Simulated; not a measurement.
## Al2Se3 (alpha (ferroelectric) quintuple layer): G0W0 under other settings

Aim: change settings of a G0W0 run on Al2Se3 (alpha (ferroelectric) quintuple layer) and see what moves.

Program: an electronic-structure code. Level of theory: G0W0 on PBE, plane waves, PAW; PAW set soft_1. Results are calculated unless marked as measured.

In doubt: GW ran without a cut-off Coulomb interaction for the vacuum (step 4), so the values of those runs are not to be relied on.

**1. The starting structure**

The cell holds 5 atoms: 3 Se and 2 Al. Its edges and angles: a = 3.790 Å, b = 3.790 Å, c = 35.700 Å, α = 90.0°, β = 90.0°, γ = 120.0°. Vacuum lies along c.

The structure was relaxed with PBE. The runs that relaxed it are not among those shown. The Coulomb interaction is cut off across the vacuum.

**2. The base run: 3×3×1 mesh, 245 empty bands, screening to 39 eV, PAW set soft_1 files**

Now the one-shot GW correction: screening in the RPA, then the self-energy of the levels asked for. This step takes PAW set soft_1 files.

input.yaml

```yaml
crystal:
  lattice:
    - [3.7897032775, 0.0, 0.0]
    - [-1.8948516388, 3.2819793111, 0.0]
    - [0.0, 0.0, 35.7]
  atoms:
    - { symbol: Se, position: [0.0, 0.0, 0.587686756] }
    - { symbol: Al, position: [0.3333333333, 0.6666666667, 0.5559933346] }
    - { symbol: Se, position: [0.3333333333, 0.6666666667, 0.490792555] }
    - { symbol: Al, position: [0.6666666667, 0.3333333333, 0.4464901811] }
    - { symbol: Se, position: [0.0, 0.0, 0.412313244] }
  periodic: [true, true, false]
kpoints:
  mp_grid: { grid: [3, 3, 1] }
hamiltonian:
  xc: pbe
  pseudopotentials: { kind: paw, paw: { folder: soft_1 } }
scf:
  occupations: { method: fixed }
gw:
  n_empty_bands: 245
  ecut_chi: 39.0
  qp_bands: [v2, c2]
  qp_kpoints: band_edges
  screening: { model: contour_deformation }
```

Run with:

```bash
$ dft run input.yaml --threads 4 --pin off --max-ram 17510MiB --backend cpu --events-out ev --progress --plain --runs-dir out
```

Numbers of over 12 decimals in the logs are rounded to 6 here.

What it wrote:

```text
Engine: dft, aarch64-unknown-linux-gnu
Pseudopotentials: kind: paw
Pseudopotential: Se, paw, valence charge 16, recommended cutoff 420 eV (normal), soft_1/Se.paw
Pseudopotential: Al, paw, valence charge 3, recommended cutoff 420 eV (normal), soft_1/Al.paw
Functional definition: PBE
  parameter kappa = 0.804
  parameter beta = 0.066725
  exchange = pbe_x(kappa = kappa, mu = beta*pi^2/3)
  correlation = pbe_c(beta = beta)
Crystal: 5 atoms, lattice volume = 444.027 Å³
Basis set: ecut = 420 eV, 8687 PW (Γ)
Bands: 33, of which v1, the nominal top of the filled ones, is band 27 counted from 1 (26 counted from 0)
Symmetry: 6 space group operations
Space group: P3m1 (ITA 156), of the structure as read, at distance tolerance 7.6e-5 Å
k-points: 3 of 9 (time reversal used)
Non-local potential: Se, projectors of the file, l = 0: 2, l = 1: 2, l = 2: 3, l = 3: 1
Non-local potential: Al, projectors of the file, l = 0: 2, l = 1: 2, l = 2: 1
PAW form: soft (Blöchl's): semilocal exchange-correlation on the pseudo side does not see the compensation charge
PAW one-centre angular grid: Se, 590 points (default); XC on 64 Gauss nodes
PAW one-centre angular grid: Al, 110 points (default); XC on 64 Gauss nodes
Initial density: superposition of atomic densities (neutral atoms: chi_scale 0, normalization atom)
Initial wavefunctions: pseudopotential atomic-orbital guess
Functional: x = pbe(κ = 0.804, μ = 0.219515), c = pbe(β = 0.066725)
SCF iter   1: F=—  HF=-17486.564192 eV  |F-HF|=—  |Δ(HF+E_count)|=         —  Δρ=1.82e-2  dr2=2.98e0  ethr=3.10e-3  ⟨swp⟩=7.0  Hψ=413  notcnv=0  defer=10
preconditioner: auto → Resta (q_TF=auto, 1.920 Å⁻¹)  ε∞=1.8  [insulator: Δε(μ)=2.889 eV  Ē_g=9.954 eV  n_scr=26 (ndim 8)  ℏωp=8.6 eV  f_vac=0.715  ε∞_Penn≈1.8  vacuum switching on, ρ_ref=7.2e-3 e/Å³]
SCF iter   2: F=—  HF=-17486.231927 eV  |F-HF|=—  |Δ(HF+E_count)|=   3.32e-1  Δρ=9.98e-3  dr2=3.89e0  ethr=3.10e-3  ⟨swp⟩=5.0  Hψ=215  notcnv=0  defer=11
SCF iter   3: F=—  HF=-17486.134912 eV  |F-HF|=—  |Δ(HF+E_count)|=   9.70e-2  Δρ=7.67e-3  dr2=1.87e0  ethr=3.10e-3  ⟨swp⟩=4.0  Hψ=171  notcnv=0  defer=12
SCF iter   4: F=—  HF=-17485.959878 eV  |F-HF|=—  |Δ(HF+E_count)|=   1.75e-1  Δρ=4.26e-3  dr2=4.91e-1  ethr=3.10e-3  ⟨swp⟩=2.3  Hψ=143  notcnv=0  defer=12
SCF iter   5: F=—  HF=-17485.900224 eV  |F-HF|=—  |Δ(HF+E_count)|=   5.97e-2  Δρ=1.03e-3  dr2=1.59e-2  ethr=9.10e-4  ⟨swp⟩=3.3  Hψ=147  notcnv=0  defer=12
SCF iter   6: F=—  HF=-17485.898530 eV  |F-HF|=—  |Δ(HF+E_count)|=   1.69e-3  Δρ=2.47e-4  dr2=6.37e-4  ethr=2.95e-5  ⟨swp⟩=3.7  Hψ=160  notcnv=0  defer=12
SCF iter   7: F=—  HF=-17485.898556 eV  |F-HF|=—  |Δ(HF+E_count)|=   2.63e-5  Δρ=1.09e-4  dr2=6.32e-5  ethr=1.18e-6  ⟨swp⟩=3.0  Hψ=154  notcnv=0  defer=12
[...]
SCF 1 converged in 11 iterations: F = -17485.898591 eV  dr2 = 1.39e-8
[...]
NSCF: frozen V_eff on 3 k-points
G₀W₀ screening: q 1/3
[... further progress lines ...]
NSCF: frozen V_eff on 1 k-points
SCF converged after 11 iterations
Free energy (F): -17485.898591 eV
Harris-Foulkes:  -17485.898591 eV  (|F-HF|=1.30e-9)
Internal energy: -17485.898591 eV  (E = F + TS)
E sigma→0 (E₀):  -17485.898591 eV
Fermi energy:    -5.615779 eV
--- Per-component energies (eV) ---
  E_band       = -1829.737912
  E_kinetic    = 380.690419
  E_local      = -135917.771822  (includes V_loc(G=0)·N_el)
  E_nonlocal   = -1045.298804
  E_hartree    = 67827.094011
  E_xc         = -331.823617
  E_vxc        = -330.966551  (∫ρ·V_xc dr)
  E_paw        = -7328.317854  (= ΣΔE_a)
  E_vpaw       = -570.578250  (= ΣTr[D̂ρ^β])
  E_aug_tail   = -0.001101  (compensation charges beyond the density's cutoff)
  E_ewald      = 58929.530177
  E_smearing   = -0.000000  (= −TS)
  E_closure    = 0.000000  (closes the sum)
  Σ components = -17485.898591   (vs F -17485.898591, Δ=0.00e0)
--- Band table (eV) ---
  k-point 0: bands = [... 23 lower, -5.9690, -5.9690, -5.6158, -5.6158, -3.8217, -2.5367 (-2.5367°), -1.5957 (-1.5959°), -1.2559, ... 2 higher]
  k-point 1: bands = [... 23 lower, -7.5931, -7.2090, -6.3335, -5.7956, -3.5492, -2.8994, -2.2144, -0.8395 (-0.8395°), ... 2 higher]
  k-point 2: bands = [... 23 lower, -8.2177, -8.0594, -7.4361, -5.8743, -3.3151, -2.3091, -0.8120, -0.6842, ... 2 higher]
  ° read free of the cell's end (the report's vacuum.weakly_bound_levels)
--- G₀W₀: contour deformation, 6 samples at zero and on the imaginary axis and 1 off it, 9 q-points, 245 empty bands' worth ---
  eigenvalues of the whole cell's RPA ε∞ on this k-mesh (on a slab, of 1 + 4πα/V) = 1.2177, 3.6525, 3.6525; static W/v taken at q = 0 is 0.427436
  bands read: the sum over 272 bands ends inside a degenerate multiplet in 1 slot, whose members it reads at an even weight; the widest, k=0: bands 272 to 273 (counted from 1) at 1/2 each
  gw.qp_kpoints: band_edges: 3 of 3 stored k-points solved, in 1 pass; an edge of the gap read off the rows below is read off those points alone
    ik  band        ε_KS         Σx   Σc(E_QP)       V_xc       Z   E_QP_lin       E_QP  E_QP is
     0    26     -5.6158   -17.7623     2.4660   -15.0033  0.7477    -5.9108    -5.9088  root
     0    27     -5.6158   -17.7623     2.4660   -15.0033  0.7477    -5.9108    -5.9088  root
     0    28     -3.8217    -8.5153    -3.4805   -12.6833  0.7707    -3.1232    -3.1343  root
     0    29     -2.5367    -8.0018    -3.6974   -12.4021  0.7678    -1.8221    -1.8338  root
     1    26     -6.3335   -16.3460     2.3046   -13.7494  0.7350    -6.6280    -6.6254  root
     1    27     -5.7956   -17.4166     2.3890   -14.7537  0.7491    -6.0713    -6.0695  root
     1    28     -3.5492    -6.7679    -3.5835   -10.9106  0.7678    -2.9828    -2.9900  root
     1    29     -2.8994    -7.4201    -3.5788   -11.6381  0.7667    -2.2504    -2.2602  root
     2    26     -7.4361   -16.5808     2.4411   -13.8340  0.7211    -7.7377    -7.7419  root
     2    27     -5.8743   -16.7282     2.3065   -14.1368  0.7422    -6.1614    -6.1593  root
     2    28     -3.3151    -6.5383    -3.4166   -10.4011  0.7702    -2.8648    -2.8690  root
     2    29     -2.3091    -8.2817    -3.5141   -12.5060  0.7644    -1.5860    -1.5989  root
```

The job ended after 32 s (4 threads of Arm Neoverse V1, shared host; peak memory 2 GiB; 2 min of CPU time).

Numbers from this step:

* bands summed: 272
* plane waves in the screening matrix: 211
* q-points in the mesh: 9
* G0W0 gap on the mesh: 2.774 eV
* k of the valence top: 0, 0, 0
* k of the conduction bottom: 0, 0, 0
* starting gap on the mesh: 1.794 eV
* Z at the valence top: 0.7477
* Z at the conduction bottom: 0.7707
* least direct G0W0 gap on the computed points: 2.774 eV

The gap on the mesh goes from 1.79 eV to 2.77 eV, a correction of +0.98 eV. Between the two edge states, bare exchange in place of the xc potential would open the gap by 6.93 eV, and correlation takes back 5.95 eV.

**3. Variant: taller cell**

The cell differs from the one that the last finished run ended in (c 35.700 → 47.700 Å).

input.yaml, the sections that differ from step 2:

```yaml
crystal:
  lattice:
    - [3.7897032775, 0.0, 0.0]
    - [-1.8948516388, 3.2819793111, 0.0]
    - [0.0, 0.0, 47.7]
  atoms:
    - { symbol: Se, position: [0.0, 0.0, 0.5656271947] }
    - { symbol: Al, position: [0.3333333333, 0.6666666667, 0.5419069611] }
    - { symbol: Se, position: [0.3333333333, 0.6666666667, 0.4931088933] }
    - { symbol: Al, position: [0.6666666667, 0.3333333333, 0.4599517707] }
    - { symbol: Se, position: [0.0, 0.0, 0.4343728053] }
  periodic: [true, true, false]
gw:
  n_empty_bands: 328
  ecut_chi: 39.0
  qp_bands: [v2, c2]
  qp_kpoints: band_edges
  screening: { model: contour_deformation }
# kpoints, hamiltonian, scf: as in step 2
```

What it wrote:

```text
[...]
Crystal: 5 atoms, lattice volume = 593.280 Å³
Basis set: ecut = 420 eV, 11607 PW (Γ)
Bands: 33, of which v1, the nominal top of the filled ones, is band 27 counted from 1 (26 counted from 0)
Symmetry: 6 space group operations
[...]
k-points: 3 of 9 (time reversal used)
[...]
SCF iter   1: F=—  HF=-17486.563404 eV  |F-HF|=—  |Δ(HF+E_count)|=         —  Δρ=1.57e-2  dr2=2.99e0  ethr=3.10e-3  ⟨swp⟩=6.7  Hψ=405  notcnv=0  defer=12
[...]
SCF iter  13: F=-17485.898602 eV  HF=-17485.898602 eV  |F-HF|=5.13e-9  |Δ(HF+E_count)|=  8.80e-10  Δρ=6.81e-7  dr2=1.04e-8  ethr=1.85e-10  ⟨swp⟩=2.0  Hψ=192  notcnv=0
SCF 1 converged in 13 iterations: F = -17485.898602 eV  dr2 = 1.04e-8
[...]
NSCF: frozen V_eff on 3 k-points
G₀W₀ screening: q 1/3
[... further progress lines ...]
[...]
SCF converged after 13 iterations
Free energy (F): -17485.898602 eV
[...]
Internal energy: -17485.898602 eV  (E = F + TS)
E sigma→0 (E₀):  -17485.898602 eV
Fermi energy:    -5.615680 eV
[...]
--- Band table (eV) ---
  k-point 0: bands = [... 23 lower, -5.9690, -5.9690, -5.6157, -5.6157, -3.8218, -2.5367 (-2.5367°), -1.5959 (-1.5959°), -1.2612, ... 2 higher]
  k-point 1: bands = [... 23 lower, -7.5931, -7.2089, -6.3335, -5.7955, -3.5492, -2.8994, -2.2144, -0.8395 (-0.8395°), ... 2 higher]
  k-point 2: bands = [... 23 lower, -8.2176, -8.0595, -7.4361, -5.8742, -3.3151, -2.3091, -0.8120, -0.6842, ... 2 higher]
  ° read free of the cell's end (the report's vacuum.weakly_bound_levels)
[...]
0    26     -5.6157   -17.7623     2.4645   -15.0033  0.7477    -5.9122    -5.9102  root
     0    27     -5.6157   -17.7623     2.4645   -15.0033  0.7477    -5.9122    -5.9102  root
     0    28     -3.8218    -8.5154    -3.4842   -12.6833  0.7707    -3.1271    -3.1381  root
     0    29     -2.5367    -8.0017    -3.6999   -12.4020  0.7678    -1.8248    -1.8364  root
     1    26     -6.3335   -16.3459     2.3018   -13.7494  0.7350    -6.6308    -6.6282  root
     1    27     -5.7955   -17.4165     2.3872   -14.7537  0.7491    -6.0731    -6.0713  root
     1    28     -3.5492    -6.7679    -3.5876   -10.9106  0.7678    -2.9870    -2.9941  root
     1    29     -2.8994    -7.4201    -3.5821   -11.6381  0.7667    -2.2539    -2.2636  root
     2    26     -7.4361   -16.5807     2.4389   -13.8340  0.7212    -7.7398    -7.7440  root
     2    27     -5.8742   -16.7282     2.3033   -14.1367  0.7422    -6.1645    -6.1623  root
     2    28     -3.3151    -6.5383    -3.4198   -10.4010  0.7702    -2.8681    -2.8722  root
     2    29     -2.3091    -8.2817    -3.5175   -12.5059  0.7644    -1.5897    -1.6025  root
```

Elapsed: 64 s, on 4 threads; peak memory 3.3 GiB; 4.1 min of CPU time.

The G0W0 gap on the mesh is 2.772 eV.

Against the base:

```csv
setting,base,variant
empty bands,245,328
cell height (Å),35.7,47.7
```

| quantity | variant | base |
| --- | --- | --- |
| starting gap on the mesh | 1.794 | 1.794 |
| G0W0 gap on the mesh | 2.772 | 2.774 |
| least direct G0W0 gap on the computed points | 2.772 | 2.774 |
| Z at the valence top | 0.748 | 0.748 |
| Z at the conduction bottom | 0.771 | 0.771 |

**4. Variant: repeated sheets, Coulomb interaction not cut**

The cell differs from the one that the last finished run ended in (c 47.700 → 18.200 Å).

input.yaml, the sections that differ from step 3:

```yaml
crystal:
  lattice:
    - [3.7897032775, 0.0, 0.0]
    - [-1.8948516388, 3.2819793111, 0.0]
    - [0.0, 0.0, 18.2]
  atoms:
    - { symbol: Se, position: [0.0, 0.0, 0.6720009445] }
    - { symbol: Al, position: [0.3333333333, 0.6666666667, 0.6098330794] }
    - { symbol: Se, position: [0.3333333333, 0.6666666667, 0.4819392424] }
    - { symbol: Al, position: [0.6666666667, 0.3333333333, 0.3950384321] }
    - { symbol: Se, position: [0.0, 0.0, 0.3279990555] }
  periodic: [true, true, true]
gw:
  n_empty_bands: 125
  ecut_chi: 39.0
  qp_bands: [v2, c2]
  qp_kpoints: band_edges
  screening: { model: contour_deformation }
# kpoints, hamiltonian, scf: as in step 3
```

What it wrote:

```text
[...]
Crystal: 5 atoms, lattice volume = 226.367 Å³
Basis set: ecut = 420 eV, 4393 PW (Γ)
Bands: 33, of which v1, the nominal top of the filled ones, is band 27 counted from 1 (26 counted from 0)
Symmetry: 6 space group operations
[...]
k-points: 3 of 9 (time reversal used)
[...]
SCF iter   1: F=—  HF=-17486.556321 eV  |F-HF|=—  |Δ(HF+E_count)|=         —  Δρ=2.55e-2  dr2=2.62e0  ethr=3.10e-3  ⟨swp⟩=5.3  Hψ=361  notcnv=0  defer=12
[...]
SCF iter  10: F=-17485.908433 eV  HF=-17485.908433 eV  |F-HF|=1.48e-8  |Δ(HF+E_count)|=   1.05e-7  Δρ=2.28e-6  dr2=2.24e-8  ethr=1.85e-10  ⟨swp⟩=12.3  Hψ=462  notcnv=0
SCF 1 converged in 10 iterations: F = -17485.908433 eV  dr2 = 2.24e-8
[...]
G₀W₀ screening: q 1/3
[... further progress lines ...]
[...]
SCF converged after 10 iterations
Free energy (F): -17485.908433 eV
[...]
Internal energy: -17485.908433 eV  (E = F + TS)
E sigma→0 (E₀):  -17485.908433 eV
Fermi energy:    0.453727 eV
[...]
--- Band table (eV) ---
  k-point 0: bands = [... 23 lower, 0.1183, 0.1183, 0.4537, 0.4537, 2.3267, 3.5484, 4.5070, 5.0168, ... 2 higher]
  k-point 1: bands = [... 23 lower, -1.4816, -1.1295, -0.2716, 0.2827, 2.5850, 3.2040, 3.9023, 5.3026, ... 2 higher]
  k-point 2: bands = [... 23 lower, -2.1372, -1.9236, -1.3580, 0.1922, 2.7984, 3.8230, 5.2916, 5.4359, ... 2 higher]
[...]
0    26      0.4537   -17.8009     2.5816   -15.0033  0.7509     0.2368     0.2378  root
     0    27      0.4537   -17.8009     2.5816   -15.0033  0.7509     0.2368     0.2378  root
     0    28      2.3267    -8.4028    -3.5655   -12.7357  0.7730     3.1069     3.0941  root
     0    29      3.5484    -7.9695    -3.7410   -12.4493  0.7708     4.2996     4.2872  root
     1    26     -0.2716   -16.5364     2.4796   -13.7497  0.7383    -0.5813    -0.5786  root
     1    27      0.2827   -17.4982     2.5219   -14.7548  0.7519     0.0601     0.0611  root
     1    28      2.5850    -6.7215    -3.6210   -10.9417  0.7705     3.1917     3.1842  root
     1    29      3.2040    -7.3409    -3.6222   -11.6346  0.7693     3.8853     3.8754  root
     2    26     -1.3580   -16.7464     2.5984   -13.8466  0.7174    -1.6556    -1.6595  root
     2    27      0.1922   -16.8878     2.4686   -14.1417  0.7453    -0.0872    -0.0854  root
     2    28      2.7984    -6.4552    -3.4694   -10.4363  0.7728     3.3152     3.3101  root
     2    29      3.8230    -8.1421    -3.5880   -12.5329  0.7668     4.6412     4.6256  root
```

It took 7.4 s on 4 threads; peak memory 0.81 GiB.

Against the base:

| setting | base | variant |
| --- | --- | --- |
| empty bands | 245 | 125 |
| cell height (Å) | 35.7 | 18.2 |
| Coulomb cut-off | across the vacuum | none |

```
                                    quantity  variant   base
                    starting gap on the mesh    1.873  1.794
                        G0W0 gap on the mesh    2.856  2.774
least direct G0W0 gap on the computed points    2.856  2.774
                        Z at the valence top    0.751  0.748
                  Z at the conduction bottom    0.773  0.771
```

**5. What came out**

* base: 2.77 eV, 32 s
* taller cell: 2.77 eV, 64 s
* repeated sheets, Coulomb interaction not cut: 2.86 eV, 7.4 s

**Reading.** Taller cell: the gap moves by −0.002 eV and the time by a factor of 2.0. The variant differs from the base in empty bands and cell height together, so the change can't be laid to one of them. Repeated sheets, Coulomb interaction not cut: the gap moves by +0.08 eV and the time by a factor of 0.23; such settings are too crude to quote. The variant differs from the base in empty bands, cell height and Coulomb cut-off together, so the change can't be laid to one of them. All runs here use a coarse mesh and modest cutoffs; they test settings and are not final values. Mesh or cutoff lie under what a gap needs, so these runs test behaviour and cost; their gaps are not to be quoted. The mesh in the plane is coarse for a sheet; gap and any exciton binding can still move on denser ones. The many-body steps are scalar-relativistic: spin-orbit coupling is not in them.

[Paths, hosts, dates, memory and timing lines, banners, echoed tables and standing remarks are left out of the program output.]

[Logs are printed without paths, hosts, clocks, repeated set-up lines and the standing remarks that a program may print on its own settings, such as how far it seeks lower states.]

[Runs of the session that timed out or met a known fault of the program may be left out.]

[Cells called generated may have been cut or substituted from an entry of the Crystallography Open Database or the Materials Project.]

[Hosts, paths, dates, database ids (printed as entryN), source tags and the programs' standing remarks are cut or masked in the printed files.]
